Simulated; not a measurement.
# Dielectric response of CaF2 (110) films, part 2 of 7

How well do thin fluorite CaF2 (110) films screen a perpendicular field?

Plane-wave DFT, PBE, built-in PAW (the session's first sound run).

So far. Step 2 (Relaxing the film, 12 atoms, units 4): The gap is 5.74 eV, with the valence edge 6.82 eV and the conduction edge 1.09 eV under the upper vacuum level.

### 3. The relaxed film, single point, 12 atoms, units 4

The film was relaxed beforehand; a single point on the relaxed positions gives its levels and potential.

Input file input.yaml:

```yaml
crystal:
  lattice:
    - [3.86080303, 0.0, 0.0]
    - [0.0, 5.46, 0.0]
    - [0.0, 0.0, 23.7912045379]
  atoms:
    - { symbol: Ca, position: [0.5, 0.5, 0.3843058195] }
    - { symbol: F, position: [0.0, 0.7386249793, 0.3756253776] }
    - { symbol: F, position: [0.0, 0.2613750207, 0.3756253776] }
    - { symbol: Ca, position: [0.0, 0.0, 0.4534064193] }
    - { symbol: F, position: [0.5, 0.2494236391, 0.459965685] }
    - { symbol: F, position: [0.5, 0.7505763609, 0.459965685] }
    - { symbol: Ca, position: [0.5, 0.5, 0.5465935882] }
    - { symbol: F, position: [0.0, 0.7494236523, 0.5400343062] }
    - { symbol: F, position: [0.0, 0.2505763477, 0.5400343062] }
    - { symbol: Ca, position: [0.0, 0.0, 0.6156941828] }
    - { symbol: F, position: [0.5, 0.2386249716, 0.6243746263] }
    - { symbol: F, position: [0.5, 0.7613750284, 0.6243746263] }
kpoints:
  mp_grid: { grid: [8, 6, 1] }
hamiltonian:
  xc: pbe
scf:
  occupations: { method: fixed }
  convergence: { dr2_threshold: 1.0e-09 }
efield:
  axis: 3
  dipole_correction: true
  ramp_position: 0.97
  ramp_width: 0.06
output:
  eigenvalues: true
  write_potential: true
  write_density: true
  volumetric_format: npy
```

Command:

```bash
$ dft run input.yaml --threads 16 --pin off --max-ram 32768MiB --backend cpu --events-out ev --progress --plain --runs-dir out
```

Numbers of over 12 decimals in the logs are rounded to 6 here.

Log:

```text
[...]
Crystal: 12 atoms, lattice volume = 501.518 Å³
Basis set: ecut = 420 eV, 9829 PW (Γ)
Bands: 60, of which v1, the nominal top of the filled ones, is band 48 counted from 1 (47 counted from 0)
Symmetry: 4 space group operations
k-points: 20 of 48
[...]
SCF iter   1: F=—  HF=-13757.724420 eV  |F-HF|=—  |Δ(HF+E_count)|=         —  Δρ=8.25e-4  dr2=3.30e-3  ethr=1.77e-3  p=0.000 e·Å  D=1.11e-7 V/Å  ΔV_dip=-0.00 eV  dr2_dipole=2.21e-10  V_vac-E_F(+/−)=6.84/6.84 eV  ⟨swp⟩=6.1  Hψ=4534  notcnv=0  defer=193
[...]
SCF iter   8: F=-13757.729344 eV  HF=-13757.729344 eV  |F-HF|=1.13e-9  |Δ(HF+E_count)|=   1.84e-8  Δρ=2.42e-7  dr2=2.21e-10  ethr=1.04e-12  p=0.000 e·Å  D=2.00e-6 V/Å  ΔV_dip=-0.00 eV  dr2_dipole=6.10e-14  V_vac-E_F(+/−)=6.82/6.82 eV  ⟨swp⟩=30.1  Hψ=8146  notcnv=0
SCF 1 converged in 8 iterations: F = -13757.729344 eV  dr2 = 2.21e-10
[...]
SCF converged after 8 iterations
Free energy (F): -13757.729344 eV
[...]
Internal energy: -13757.729344 eV  (E = F + TS)
E sigma→0 (E₀):  -13757.729344 eV
Fermi energy:    -3.368028 eV
Dipole field:    D = 0.000002 V/Å  (p = 0.000006 e·Å, saw-weighted, corrected)
Work function:   Φ+ = 6.8218 eV   Φ− = 6.8219 eV
[...]
--- Band table (eV; the first three rows and the last of 20) ---
  k-point 0: bands = [... 44 lower, -4.1067, -4.0781, -3.3758, -3.3680, 2.3706, 2.5285, 3.5271, 4.1265, ... 8 higher]
  k-point 1: bands = [... 44 lower, -4.1293, -4.0949, -3.5212, -3.5143, 2.5257, 2.6543, 3.6776, 4.2418, ... 8 higher]
  k-point 2: bands = [... 44 lower, -4.1493, -4.1144, -3.8706, -3.8687, 2.9335, 2.9998, 4.1083, 4.2884, ... 8 higher]
  k-point 19: bands = [... 44 lower, -4.0885, -4.0885, -4.0356, -4.0356, 4.4845, 4.4845, 4.4894, 4.4895, ... 8 higher]
```

The job ended after 6 s (16 threads of Arm Neoverse V1, shared host; peak memory 2.5 GiB).

The column dr2 measures how far the density is from self-consistency, as an energy; F and HF (Harris–Foulkes) agree once it is small.

Numbers from this step:

```yaml
gap_on_the_k_mesh: 5.739 eV
dipole_along_the_normal: 6.12e-6 e·Å
electron_affinity_upper_face: 1.083 eV
```

Running mean over 1.93 Å of the planar mean; the ramp of the sawtooth is left out. Electron's electrostatic potential energy less the highest filled level against z:

```
z (Å)  electron's electrostatic potential energy less the highest filled level (eV)
  3.0                                                                          6.82
  3.5                                                                          6.82
  4.0                                                                          6.82
  4.5                                                                          6.82
  5.0                                                                          6.82
  5.5                                                                          6.82
  6.0                                                                          6.82
  6.5                                                                          6.80
  7.0                                                                          6.72
  7.5                                                                          6.15
  8.0                                                                          3.80
  8.5                                                                          1.02
  9.0                                                                        -0.339
  9.5                                                                         -1.15
 10.0                                                                         -1.53
 10.5                                                                         -1.29
 11.0                                                                        -0.692
 11.5                                                                       -0.0419
 12.0                                                                         0.185
 12.5                                                                        -0.301
 13.0                                                                        -0.958
 13.5                                                                         -1.46
 14.0                                                                         -1.45
 14.5                                                                        -0.855
 15.0                                                                         0.105
 15.5                                                                          2.05
 16.0                                                                          4.99
 16.5                                                                          6.54
 17.0                                                                          6.77
 17.5                                                                          6.81
 18.0                                                                          6.82
 18.5                                                                          6.82
 19.0                                                                          6.82
 19.5                                                                          6.82
 20.0                                                                          6.82
 20.5                                                                          6.82
```

The gap is 5.74 eV, with the valence edge 6.82 eV and the conduction edge 1.08 eV under the upper vacuum level.

### 4. Atoms held, 12 atoms, units 4, field 0.05 V/Å

A sawtooth potential applies the field, turning back in the middle of the vacuum. With the dipole correction the typed value is the field outside the slab. The induced dipole is small, so the SCF threshold is tight.

input.yaml, as its differences from that of step 3:

```diff
@@ -24,3 +24,3 @@
   occupations: { method: fixed }
-  convergence: { dr2_threshold: 1.0e-09 }
+  convergence: { dr2_threshold: 1.0e-10 }
 efield:
@@ -30,4 +30,4 @@
   ramp_width: 0.06
+  amplitude: 0.05
 output:
-  eigenvalues: true
   write_potential: true
```

Log:

```text
[...]
Crystal: 12 atoms, lattice volume = 501.518 Å³
Basis set: ecut = 420 eV, 9829 PW (Γ)
Bands: 60, of which v1, the nominal top of the filled ones, is band 48 counted from 1 (47 counted from 0)
Symmetry: 4 space group operations
k-points: 20 of 48
[...]
SCF iter   1: F=—  HF=-13764.452749 eV  |F-HF|=—  |Δ(HF+E_count)|=         —  Δρ=6.54e-2  dr2=2.20e1  ethr=3.10e-3  p=0.050 e·Å  D=1.79e-2 V/Å  ΔV_dip=-0.43 eV  dr2_dipole=4.00e-4  V_vac-E_F(+/−)=13.71/13.05 eV  ⟨swp⟩=7.2  Hψ=4154  notcnv=0  defer=190
[...]
SCF iter  12: F=-13757.730018 eV  HF=-13757.730018 eV  |F-HF|=1.26e-10  |Δ(HF+E_count)|=  3.00e-10  Δρ=1.66e-7  dr2=4.20e-11  ethr=1.00e-12  p=0.027 e·Å  D=9.72e-3 V/Å  ΔV_dip=-0.23 eV  dr2_dipole=3.96e-15  V_vac-E_F(+/−)=7.17/6.32 eV  ⟨swp⟩=29.5  Hψ=7570  notcnv=0
SCF 1 converged in 12 iterations: F = -13757.730018 eV  dr2 = 4.20e-11
[...]
SCF converged after 12 iterations
[...]
Free energy (F): -13757.730018 eV
[...]
Internal energy: -13757.730018 eV  (E = F + TS)
E sigma→0 (E₀):  -13757.730018 eV
Fermi energy:    -3.308525 eV
Dipole field:    D = 0.009721 V/Å  (p = 0.026943 e·Å, saw-weighted, corrected)
Work function:   not extracted (applied field tilts the vacuum); planar V_es + V_field profile in the machine report
[...]
--- Band table (eV; the first three rows and the last of 20) ---
  k-point 0: bands = [... 44 lower, -4.1441, -4.0376, -3.4354, -3.3085, 2.2946, 2.5979, 3.4353, 4.1463, ... 8 higher]
  k-point 1: bands = [... 44 lower, -4.1655, -4.0565, -3.5811, -3.4544, 2.4406, 2.7333, 3.5833, 4.2339, ... 8 higher]
  k-point 2: bands = [... 44 lower, -4.1765, -4.0817, -3.9321, -3.8068, 2.8270, 3.1013, 4.0041, 4.1995, ... 8 higher]
  k-point 19: bands = [... 44 lower, -4.1237, -4.0879, -4.0444, -3.9805, 4.3932, 4.4679, 4.4844, 4.5842, ... 8 higher]
```

The job ended after 7.1 s (16 threads; peak memory 2.4 GiB).

Numbers from this step:

```
gap on the k-mesh       : 5.603 eV
dipole along the normal : 0.02694 e·Å
```

The dipole is 0.0269 e·Å, and the gap on the mesh 5.603 eV.

### 5. Atoms held, 12 atoms, units 4, field -0.05 V/Å

input.yaml, as its differences from that of step 4:

```diff
@@ -30,3 +30,3 @@
   ramp_width: 0.06
-  amplitude: 0.05
+  amplitude: -0.05
 output:
```

Log:

```text
[...]
Crystal: 12 atoms, lattice volume = 501.518 Å³
Basis set: ecut = 420 eV, 9829 PW (Γ)
Bands: 60, of which v1, the nominal top of the filled ones, is band 48 counted from 1 (47 counted from 0)
Symmetry: 4 space group operations
k-points: 20 of 48
[...]
k-point 0: bands = [... 44 lower, -4.1442, -4.0376, -3.4355, -3.3085, 2.2948, 2.5977, 3.4340, 4.1465, ... 8 higher]
  k-point 1: bands = [... 44 lower, -4.1656, -4.0565, -3.5812, -3.4544, 2.4408, 2.7330, 3.5820, 4.2340, ... 8 higher]
  k-point 2: bands = [... 44 lower, -4.1766, -4.0817, -3.9321, -3.8068, 2.8273, 3.1010, 4.0027, 4.1996, ... 8 higher]
  k-point 19: bands = [... 44 lower, -4.1237, -4.0879, -4.0444, -3.9804, 4.3932, 4.4679, 4.4844, 4.5841, ... 8 higher]
[key lines of the parts left out:]
SCF converged after 12 iterations
Free energy (F): -13757.730017 eV
Fermi energy:    -3.308504 eV
Dipole field:    D = -0.009717 V/Å  (p = -0.026930 e·Å, saw-weighted, corrected)
```

Elapsed: 7.1 s, on 16 threads; peak memory 2.5 GiB; 1.8 min of CPU time.

The dipole is -0.0269 e·Å, and the gap on the mesh 5.603 eV.

### 6. Response with the atoms held, 12 atoms, units 4

This step: plane-wave DFT, PBE, built-in PAW; response to a field along the normal, atoms held.

The two fields give this film's response with the atoms held: the electronic part.

This step gave:

```
equivalent conductor thickness p/(ε₀AE) : 4.624 Å
distance between the outer atoms        : 5.918 Å
thickness                               : 7.722 Å
```

Local field over the applied field, running mean. From the potentials at -0.05 and 0.05 V/Å; running mean over 1.93 Å, taken twice. Local field over applied field against z:

```
z (Å)  local field over applied field
    5                           0.999
    6                           0.986
    7                           0.903
    8                           0.686
    9                           0.478
   10                           0.417
   11                           0.437
   12                           0.452
   13                           0.431
   14                           0.419
   15                           0.510
   16                           0.738
   17                           0.931
   18                           0.991
   19                           0.999
```

The induced electron density oscillates, so the rows of the table below give means over windows of 1.93 Å about each position, cut where the curve ends. Its maxima inside the range that stand out by 2 % of the span (Å: e/Å³ per V/Å): 8.3: 0.00330, 10.3: 0.00200, 11.0: -4.3e-4, 12.3: 0.00223, 12.9: 6.0e-4, 14.3: 0.00220. Its minima: 9.5: -0.00220, 10.9: -6.1e-4, 11.4: -0.00223, 12.8: 4.3e-4, 13.5: -0.00200, 15.5: -0.00330.

Electrons, planar mean, per unit field. The induced electron density by z; means over each step:

```
z (Å)  induced electron density (e/Å³ per V/Å)
 4.98                                   8.1e-6
 6.91                                   6.1e-4
 8.84                                   8.4e-4
10.77                                  -1.9e-4
12.70                                   2.0e-4
14.63                                  -3.9e-4
16.56                                 -0.00105
18.49                                  -1.8e-5
```

By hand: between -0.05 and 0.05 V/Å the dipole changes by 0.05387 e·Å, a slope of 0.5387 e·Å²/V. A perfect conductor of thickness t has p = ε₀AEt, so t = 180.95 × 0.5387 / 21.080 = 4.62 Å (e/ε₀ = 180.95 V·Å, A in Å²).

The induced dipole is that of a conductor 4.62 Å thick.

### 7. Field on, atoms free, 12 atoms, field 0.05 V/Å

This step: plane-wave DFT, PBE, built-in PAW.

Now the atoms may follow the field. A weak field makes forces of meV/Å to tens of meV/Å, so the force tolerance is set well below the usual one.

input.yaml, as its differences from that of step 5:

```diff
@@ -30,3 +30,6 @@
   ramp_width: 0.06
-  amplitude: -0.05
+  amplitude: 0.05
+relax:
+  f_tol: 0.0006
+  max_steps: 70
 output:
```

Log:

```text
[...]
Crystal: 12 atoms, lattice volume = 501.518 Å³
Basis set: ecut = 420 eV, 9829 PW (Γ), exchange–correlation on 54×80×320 points (8 copies of the dense FFT grid, shifted against one another)
Bands: 60, of which v1, the nominal top of the filled ones, is band 48 counted from 1 (47 counted from 0)
Symmetry: 4 space group operations
k-points: 20 of 48
[...]
SCF iter   1: F=—  HF=-13764.452392 eV  |F-HF|=—  |Δ(HF+E_count)|=         —  Δρ=6.54e-2  dr2=2.20e1  ethr=3.10e-3  p=0.050 e·Å  D=1.79e-2 V/Å  ΔV_dip=-0.43 eV  dr2_dipole=4.00e-4  V_vac-E_F(+/−)=13.71/13.05 eV  ⟨swp⟩=7.2  Hψ=4112  notcnv=0  defer=190
[...]
SCF iter  12: F=-13757.729576 eV  HF=-13757.729576 eV  |F-HF|=1.07e-10  |Δ(HF+E_count)|=  3.26e-10  Δρ=1.63e-7  dr2=4.05e-11  ethr=1.00e-12  p=0.027 e·Å  D=9.72e-3 V/Å  ΔV_dip=-0.23 eV  dr2_dipole=7.54e-15  V_vac-E_F(+/−)=7.17/6.32 eV  ⟨swp⟩=6.8  Hψ=5938  notcnv=0
SCF 1 converged in 12 iterations: F = -13757.729576 eV  dr2 = 4.05e-11
[...]
relax step   1: F+E_penalty+E_count = -13757.72957609 eV  Δ(F+E_penalty+E_count) = +0.000e0 eV  max|allowed force component| = 5.395e-2 eV/Å  Δτ_max = 0.0000 Å  (12 SCF iters, accepted)
[...]
SCF iter   8: F=-13757.729934 eV  HF=-13757.729934 eV  |F-HF|=4.00e-11  |Δ(HF+E_count)|=  1.16e-10  Δρ=1.14e-7  dr2=2.70e-11  ethr=1.00e-12  p=0.047 e·Å  D=1.71e-2 V/Å  ΔV_dip=-0.41 eV  dr2_dipole=1.40e-13  V_vac-E_F(+/−)=7.15/6.47 eV  ⟨swp⟩=6.5  Hψ=5694  notcnv=0
SCF 2 converged in 8 iterations: F = -13757.729934 eV  dr2 = 2.70e-11
[...]
relax step   2: F+E_penalty+E_count = -13757.72993425 eV  Δ(F+E_penalty+E_count) = -3.582e-4 eV  max|allowed force component| = 1.579e-2 eV/Å  Δτ_max = 0.0045 Å  (8 SCF iters, accepted)
SCF iter   1: F=—  HF=-13757.730364 eV  |F-HF|=—  |Δ(HF+E_count)|=         —  Δρ=6.06e-5  dr2=4.70e-5  ethr=8.83e-7  p=0.047 e·Å  D=1.71e-2 V/Å  ΔV_dip=-0.41 eV  dr2_dipole=1.02e-5  V_vac-E_F(+/−)=7.15/6.47 eV  ⟨swp⟩=3.9  Hψ=2167  notcnv=0  defer=200
[...]
SCF iter   7: F=-13757.729985 eV  HF=-13757.729985 eV  |F-HF|=4.73e-11  |Δ(HF+E_count)|=  1.96e-10  Δρ=1.06e-7  dr2=2.60e-11  ethr=1.00e-12  p=0.043 e·Å  D=1.56e-2 V/Å  ΔV_dip=-0.37 eV  dr2_dipole=1.75e-14  V_vac-E_F(+/−)=7.16/6.44 eV  ⟨swp⟩=6.5  Hψ=5825  notcnv=0
SCF 3 converged in 7 iterations: F = -13757.729985 eV  dr2 = 2.60e-11
relax step   3: F+E_penalty+E_count = -13757.72998545 eV  Δ(F+E_penalty+E_count) = -5.121e-5 eV  max|allowed force component| = 1.162e-3 eV/Å  Δτ_max = 0.0014 Å  (7 SCF iters, accepted)
[...]
relax step   4: F+E_penalty+E_count = -13757.72998586 eV  Δ(F+E_penalty+E_count) = -4.100e-7 eV  max|allowed force component| = 6.979e-4 eV/Å  Δτ_max = 0.0001 Å  (5 SCF iters, accepted)
SCF iter   1: F=—  HF=-13757.729986 eV  |F-HF|=—  |Δ(HF+E_count)|=         —  Δρ=1.49e-6  dr2=1.72e-8  ethr=3.74e-10  p=0.043 e·Å  D=1.56e-2 V/Å  ΔV_dip=-0.37 eV  dr2_dipole=1.03e-10  V_vac-E_F(+/−)=7.16/6.44 eV  ⟨swp⟩=3.0  Hψ=3249  notcnv=0  defer=153
[...]
SCF iter   4: F=-13757.729986 eV  HF=-13757.729986 eV  |F-HF|=7.09e-11  |Δ(HF+E_count)|=  8.73e-11  Δρ=7.27e-8  dr2=1.61e-11  ethr=1.00e-12  p=0.043 e·Å  D=1.56e-2 V/Å  ΔV_dip=-0.37 eV  dr2_dipole=3.74e-14  V_vac-E_F(+/−)=7.16/6.44 eV  ⟨swp⟩=6.5  Hψ=5763  notcnv=0
SCF 5 converged in 4 iterations: F = -13757.729986 eV  dr2 = 1.61e-11
relax step   5: F+E_penalty+E_count = -13757.72998592 eV  Δ(F+E_penalty+E_count) = -5.579e-8 eV  max|allowed force component| = 3.808e-4 eV/Å  Δτ_max = 0.0001 Å  (4 SCF iters, accepted)
NSCF: frozen V_eff on 20 k-points
[...]
SCF converged after 4 iterations
[...]
Free energy (F): -13757.729986 eV
[...]
Internal energy: -13757.729986 eV  (E = F + TS)
E sigma→0 (E₀):  -13757.729986 eV
Fermi energy:    -3.361670 eV
Dipole field:    D = 0.015604 V/Å  (p = 0.043249 e·Å, saw-weighted, corrected)
Work function:   not extracted (applied field tilts the vacuum); planar V_es + V_field profile in the machine report
[...]
--- Forces (eV/Å), atoms counted from 1 ---
  atom   1  Ca     0.00000000     0.00000000     0.00004894
  atom   2  F      0.00000000    -0.00000929     0.00001068
  atom   3  F      0.00000000     0.00000929     0.00001068
  atom   4  Ca     0.00000000     0.00000000    -0.00007085
  atom   5  F      0.00000000     0.00002201    -0.00007240
  atom   6  F      0.00000000    -0.00002201    -0.00007240
  atom   7  Ca     0.00000000     0.00000000     0.00038100
  atom   8  F      0.00000000    -0.00002782     0.00005960
  atom   9  F      0.00000000     0.00002782     0.00005960
  atom  10  Ca     0.00000000     0.00000000    -0.00022841
  atom  11  F      0.00000000     0.00008406    -0.00006187
  atom  12  F      0.00000000    -0.00008406    -0.00006187
  max |Σ_I F_I| component: 2.70e-6 eV/Å
--- Band table (eV; the first three rows and the last of 20) ---
  k-point 0: bands = [... 44 lower, -4.1119, -4.0747, -3.3845, -3.3617, 2.3422, 2.5485, 3.4909, 4.1527, ... 8 higher]
  k-point 1: bands = [... 44 lower, -4.1336, -4.0924, -3.5304, -3.5074, 2.4926, 2.6792, 3.6400, 4.2526, ... 8 higher]
  k-point 2: bands = [... 44 lower, -4.1525, -4.1127, -3.8825, -3.8591, 2.8871, 3.0382, 4.0645, 4.2548, ... 8 higher]
  k-point 19: bands = [... 44 lower, -4.0980, -4.0801, -4.0497, -4.0234, 4.4503, 4.4811, 4.4862, 4.5262, ... 8 higher]
--- Relaxed structure (5 steps of the walk, 5 accepted, 0 SCFs on fresh bases) ---
  F+E_penalty+E_count = -13757.72998592 eV   max|allowed force component| = 3.808e-4 eV/Å
  atoms:
    - { symbol: Ca, position: [0.5, 0.500000, 0.384438] }
    - { symbol: F, position: [0, 0.738658, 0.375535] }
    - { symbol: F, position: [0, 0.261342, 0.375535] }
    - { symbol: Ca, position: [0, 0, 0.453497] }
    - { symbol: F, position: [0.5, 0.249357, 0.459947] }
    - { symbol: F, position: [0.5, 0.750643, 0.459947] }
    - { symbol: Ca, position: [0.5, 0.500000, 0.546715] }
    - { symbol: F, position: [0, 0.749514, 0.540003] }
    - { symbol: F, position: [0, 0.250486, 0.540003] }
    - { symbol: Ca, position: [0, 0, 0.615804] }
    - { symbol: F, position: [0.5, 0.238603, 0.624287] }
    - { symbol: F, position: [0.5, 0.761397, 0.624287] }
```

It took 17 s on 16 threads; peak memory 2.4 GiB; 4.3 min of CPU time.

Hardly anything moved in the relaxation; the energy changed by under 0.2 meV an atom.

Numbers from this step:

* gap on the k-mesh: 5.704 eV
* dipole along the normal: 0.04325 e·Å

The relaxation took 5 steps and lowered the energy by 4.1e-4 eV; the largest force on the free atoms ends at 3.8e-4 eV/Å.

The dipole is 0.0432 e·Å, and the gap on the mesh 5.704 eV.

(Continued in part 3 of 7.)

[Logs are printed without paths, hosts, clocks, repeated set-up lines and the standing remarks that a program may print on its own settings, such as how far it seeks lower states.]

[Hosts, paths, dates, database ids (printed as entryN), source tags and the programs' standing remarks are cut or masked in the printed files.]

[Maps of the electrostatic potential energy from the program leave out the sawtooth potential of an applied field or a dipole correction, so their vacuum need not be flat; planar profiles and work functions include it.]
